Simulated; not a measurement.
# Simulated STM of 1T-BiSeBr, 2 layers, AA, part 3 of 3

Wanted: filled- and empty-state images of 1T-BiSeBr, 2 layers, AA.

Plane-wave DFT, r2SCAN-D4, built-in PAW (the session's first sound run).

So far. Step 2 (Relaxing the slab): The lattice constant a goes from 4.220 to 4.137 Å. Step 3 (Images and spectra): Over the biases and setpoints the corrugation runs from 0.18 to 0.89 Å.

## 4. A changed input

Level of this step: plane-wave DFT, r2SCAN-D4, built-in PAW; Tersoff-Hamann images.

A run with a changed input: it repeats the earlier run that gave the images with kpoints.mp_grid.grid from [18, 18, 1] to [4, 4, 1]; its output block differs too.

The input, input.yaml:

```yaml
crystal:
  lattice:
    - [4.1368766983, 0.0, 0.0]
    - [-2.0684383492, 3.5826403131, 0.0]
    - [0.0, 0.0, 26.9616396089]
  atoms:
    - { symbol: Br, position: [0.6666666667, 0.3333333333, 0.315262726] }
    - { symbol: Bi, position: [0.0, 0.0, 0.3861470993] }
    - { symbol: Se, position: [0.3333333333, 0.6666666667, 0.4434052283] }
    - { symbol: Br, position: [0.6666666667, 0.3333333333, 0.5566563139] }
    - { symbol: Bi, position: [0.0, 0.0, 0.6275217548] }
    - { symbol: Se, position: [0.3333333333, 0.6666666667, 0.684737274] }
kpoints:
  mp_grid: { grid: [4, 4, 1] }
hamiltonian:
  xc: r2scan
  dispersion: d4
scf:
  occupations: { method: fermi_dirac, width: 0.05 }
  convergence: { dr2_threshold: 1.0e-09 }
  n_extra_bands: 13
efield:
  axis: 3
  dipole_correction: true
  ramp_position: 0.97
  ramp_width: 0.06
output:
  band_densities: [{ e_range: [-2.0, 0] }, { e_range: [0, 2.0] }]
  write_potential: true
  write_density: true
  volumetric_format: npy
```

Started as:

```sh
dft run input.yaml --threads 4 --pin off --max-ram 6144MiB --backend cpu --events-out ev --progress --plain --runs-dir out
```

Numbers of over 12 decimals in the logs are rounded to 6 here.

The program printed:

```text
[...]
Crystal: 6 atoms, lattice volume = 399.597 Å³
Basis set: ecut = 500 eV, 10089 PW (Γ), exchange–correlation on 128×128×800 points (64 copies of the dense FFT grid, shifted against one another)
Bands: 51, of which v1, the nominal top of the filled ones, is band 38 counted from 1 (37 counted from 0)
Symmetry: 6 space group operations
[...]
k-points: 4 of 16 (time reversal used)
[...]
SCF iter   1: F=—  HF=-41368.391776 eV  |F-HF|=—  |Δ(HF+E_count)|=         —  Δρ=2.89e-3  dr2=9.16e-2  dr2_τ=1.61e-2  ethr=1.77e-3  p=0.035 e·Å  D=1.59e-2 V/Å  ΔV_dip=-0.43 eV  dr2_dipole=8.70e-4  V_vac-E_F(+/−)=5.56/5.99 eV  ⟨swp⟩=12.2  Hψ=1086  notcnv=0  defer=5
[...]
SCF iter  14: F=-41368.400154 eV  HF=-41368.400154 eV  |F-HF|=1.38e-10  |Δ(HF+E_count)|=  1.02e-10  Δρ=5.70e-8  dr2=6.84e-11  dr2_τ=4.84e-13  ethr=1.00e-12  p=0.057 e·Å  D=2.60e-2 V/Å  ΔV_dip=-0.70 eV  dr2_dipole=4.76e-12  V_vac-E_F(+/−)=5.31/6.01 eV  ⟨swp⟩=4.5  Hψ=529  notcnv=0
SCF 1 converged in 14 iterations: F = -41368.400154 eV  dr2 = 6.84e-11
[...]
SCF converged after 14 iterations
[...]
Free energy (F): -41368.400154 eV
[...]
Internal energy: -41368.400154 eV  (E = F + TS)
E sigma→0 (E₀):  -41368.400154 eV
Fermi energy:    0.066504 eV
Dipole field:    D = 0.025969 V/Å  (p = 0.057348 e·Å, saw-weighted, corrected)
Work function:   Φ+ = 5.3070 eV   Φ− = 6.0072 eV
[...]
--- Band table (eV) ---
  k-point 0: bands = [... 34 lower, -1.5368, -1.5368, -1.4727, -0.8395, 0.9180, 1.2455, 2.0895, 2.0895, ... 9 higher]
  k-point 1: bands = [... 34 lower, -1.9068, -1.6873, -1.3328, -0.9000, 1.6343, 2.1233, 2.7536, 2.9228, ... 9 higher]
  k-point 2: bands = [... 34 lower, -2.0778, -1.9328, -1.8439, -1.4313, 1.8046, 2.2382, 3.0735, 3.2238, ... 9 higher]
  k-point 3: bands = [... 34 lower, -2.1637, -1.8624, -1.4098, -1.0127, 2.5226, 2.8475, 3.1176, 3.2166, ... 9 higher]
--- Band densities, each state counted as filled ---
  window                                       electrons  max residual (eV)  cut levels
  e_range: [-2, 0]                              6.750000             1.2e-6           0
  e_range: [0, 2]                               1.375000             2.1e-4           0
```

Run time: 22 s. Hardware: 4 threads of Arm Neoverse N1, shared host; peak memory 1.4 GiB.

| quantity | this run | earlier run | difference |
| --- | --- | --- | --- |
| dipole along the normal (e·Å) | 0.05735 | 0.06276 | -0.0054 |
| decay constant at -2 V (Å⁻¹) | 1.406 | 1.406 | -1.3e-4 |
| corrugation at -2 V, setpoint from 2.5 Å (Å) | 0.8353 | 0.8866 | -0.051 |
| decay constant at +2 V (Å⁻¹) | 1.087 | 1.055 | 0.033 |
| corrugation at +2 V, setpoint from 2.5 Å (Å) | 0.3934 | 0.3873 | 0.0061 |

What moves beyond 0.01 in its unit (for the dipole 0.5 % and 5e-5 e·Å, for corrugations under 0.1 Å a tenth of their size): dipole along the normal (-0.00542 e·Å), corrugation at -2 V, setpoint from 2.5 Å (-0.0513 Å) and decay constant at +2 V (+0.0325 Å⁻¹).

The change shows in the results, which are not taken further.

## 5. A changed input

Another changed input: it repeats the earlier run that gave the images with efield.ramp_width from 0.06 to 0.04, efield.dipole_correction from true to false and efield.amplitude to 0.05; its output block differs too.

input.yaml, as its differences from that of step 4:

```diff
@@ -13,3 +13,3 @@
 kpoints:
-  mp_grid: { grid: [4, 4, 1] }
+  mp_grid: { grid: [18, 18, 1] }
 hamiltonian:
@@ -23,5 +23,6 @@
   axis: 3
-  dipole_correction: true
+  dipole_correction: false
   ramp_position: 0.97
-  ramp_width: 0.06
+  ramp_width: 0.04
+  amplitude: 0.05
 output:
```

The program printed:

```text
[...]
Crystal: 6 atoms, lattice volume = 399.597 Å³
Basis set: ecut = 500 eV, 10089 PW (Γ), exchange–correlation on 128×128×800 points (64 copies of the dense FFT grid, shifted against one another)
Bands: 51, of which v1, the nominal top of the filled ones, is band 38 counted from 1 (37 counted from 0)
Symmetry: 6 space group operations
[...]
k-points: 37 of 324 (time reversal used)
[...]
SCF iter   1: F=—  HF=-41368.428449 eV  |F-HF|=—  |Δ(HF+E_count)|=         —  Δρ=2.99e-3  dr2=1.65e-1  dr2_τ=1.57e-2  ethr=1.77e-3  p=0.035 e·Å  V_vac-E_F(+/−)=6.22/4.99 eV  ⟨swp⟩=11.2  Hψ=10131  notcnv=0  defer=39
[...]
SCF iter  14: F=-41368.422157 eV  HF=-41368.422157 eV  |F-HF|=1.09e-10  |Δ(HF+E_count)|=   1.07e-9  Δρ=5.91e-8  dr2=1.22e-10  dr2_τ=7.96e-13  ethr=1.00e-12  p=0.172 e·Å  V_vac-E_F(+/−)=6.01/4.88 eV  ⟨swp⟩=4.4  Hψ=5803  notcnv=0
SCF 1 converged in 14 iterations: F = -41368.422157 eV  dr2 = 1.22e-10
[...]
SCF converged after 14 iterations
[...]
Free energy (F): -41368.422157 eV
[...]
Internal energy: -41368.422157 eV  (E = F + TS)
E sigma→0 (E₀):  -41368.422157 eV
Fermi energy:    0.217700 eV
Dipole field:    D = 0.077748 V/Å  (p = 0.171692 e·Å, saw-weighted)
Work function:   not extracted (applied field tilts the vacuum); planar V_es + V_field profile in the machine report
[...]
--- Band table (eV; the first three rows and the last of 37) ---
  k-point 0: bands = [... 34 lower, -1.5797, -1.5797, -1.3948, -0.8501, 0.9782, 1.2076, 2.1589, 2.1589, ... 9 higher]
  k-point 1: bands = [... 34 lower, -1.7104, -1.5880, -1.2459, -0.7713, 1.1077, 1.3457, 2.1555, 2.2105, ... 9 higher]
  k-point 2: bands = [... 34 lower, -1.8482, -1.6131, -1.0563, -0.7091, 1.3849, 1.6483, 2.1760, 2.3501, ... 9 higher]
  k-point 36: bands = [... 34 lower, -2.1945, -1.9175, -1.4974, -1.1069, 2.6059, 3.0714, 3.1809, 3.5509, ... 9 higher]
--- Band densities, each state counted as filled ---
  window                                       electrons  max residual (eV)  cut levels
  e_range: [-2, 0]                              4.290123             1.3e-6           0
  e_range: [0, 2]                               2.061728             1.7e-4           0
```

Wall time 2.2 min (4 threads); peak memory 2 GiB.

```csv
quantity,this run,earlier run,difference
dipole along the normal (e·Å),0.1717,0.06276,0.11
decay constant at -2 V (Å⁻¹),1.453,1.406,0.047
"corrugation at -2 V, setpoint from 2.5 Å (Å)",0.8609,0.8866,-0.026
decay constant at +2 V (Å⁻¹),1.108,1.055,0.054
"corrugation at +2 V, setpoint from 2.5 Å (Å)",0.3609,0.3873,-0.026
```

The applied field differs between the two, so the dipoles differ in any case.

With the dipole correction off, the periodic images add a field of their own to the typed one.

Besides the dipole, what moves beyond 0.01 in its unit (for the dipole 0.5 % and 5e-5 e·Å, for corrugations under 0.1 Å a tenth of their size): decay constant at +2 V (+0.0539 Å⁻¹), decay constant at -2 V (+0.0475 Å⁻¹), corrugation at +2 V, setpoint from 2.5 Å (-0.0264 Å) and corrugation at -2 V, setpoint from 2.5 Å (-0.0257 Å).

These numbers are not those of the isolated slab.

## 6. Summary of results

```
filled states, sample bias -2 V, setpoint the mean density at 2.5 Å : corrugation 0.89 Å, highest over Se
filled states, sample bias -2 V, setpoint the mean density at 4 Å   : corrugation 0.37 Å, highest over Se
filled states, sample bias -3 V, setpoint the mean density at 2.5 Å : corrugation 0.78 Å, highest over Se
filled states, sample bias -3 V, setpoint the mean density at 4 Å   : corrugation 0.34 Å, highest over Se
empty states, sample bias +0.8 V, setpoint the mean density at 4 Å  : corrugation 0.31 Å, highest over Bi
empty states, sample bias +2 V, setpoint the mean density at 2.5 Å  : corrugation 0.39 Å, highest over Se
empty states, sample bias +2 V, setpoint the mean density at 4 Å    : corrugation 0.18 Å, highest over Se
empty states, sample bias +3 V, setpoint the mean density at 2.5 Å  : corrugation 0.56 Å, highest over Se
empty states, sample bias +3 V, setpoint the mean density at 4 Å    : corrugation 0.21 Å, highest over Se
```

In words: The bright spots lie over Se in the filled states and over Bi or, by bias and height, over Se in the empty states, with corrugations from 0.18 to 0.89 Å. Between 3 and 5 Å the density falls as exp(−2κz) with κ from 1.04 to 1.48 Å⁻¹, so the current drops by a factor of 8.1 to 19 per ångström. Biases count from the Fermi level of the run, which lies in the gap, so windows that don't reach a band edge give no image. The Tersoff-Hamann model takes an s-wave tip and leaves out forces between tip and sample. Images nearer than 3 Å are at the edge of what it can describe. Spin-orbit coupling is left out, which matters for the bands of elements this heavy.

[Logs are printed without paths, hosts, clocks, repeated set-up lines and the standing remarks that a program may print on its own settings, such as how far it seeks lower states.]

[Hosts, paths, dates, database ids (printed as entryN), source tags and the programs' standing remarks are cut or masked in the printed files.]
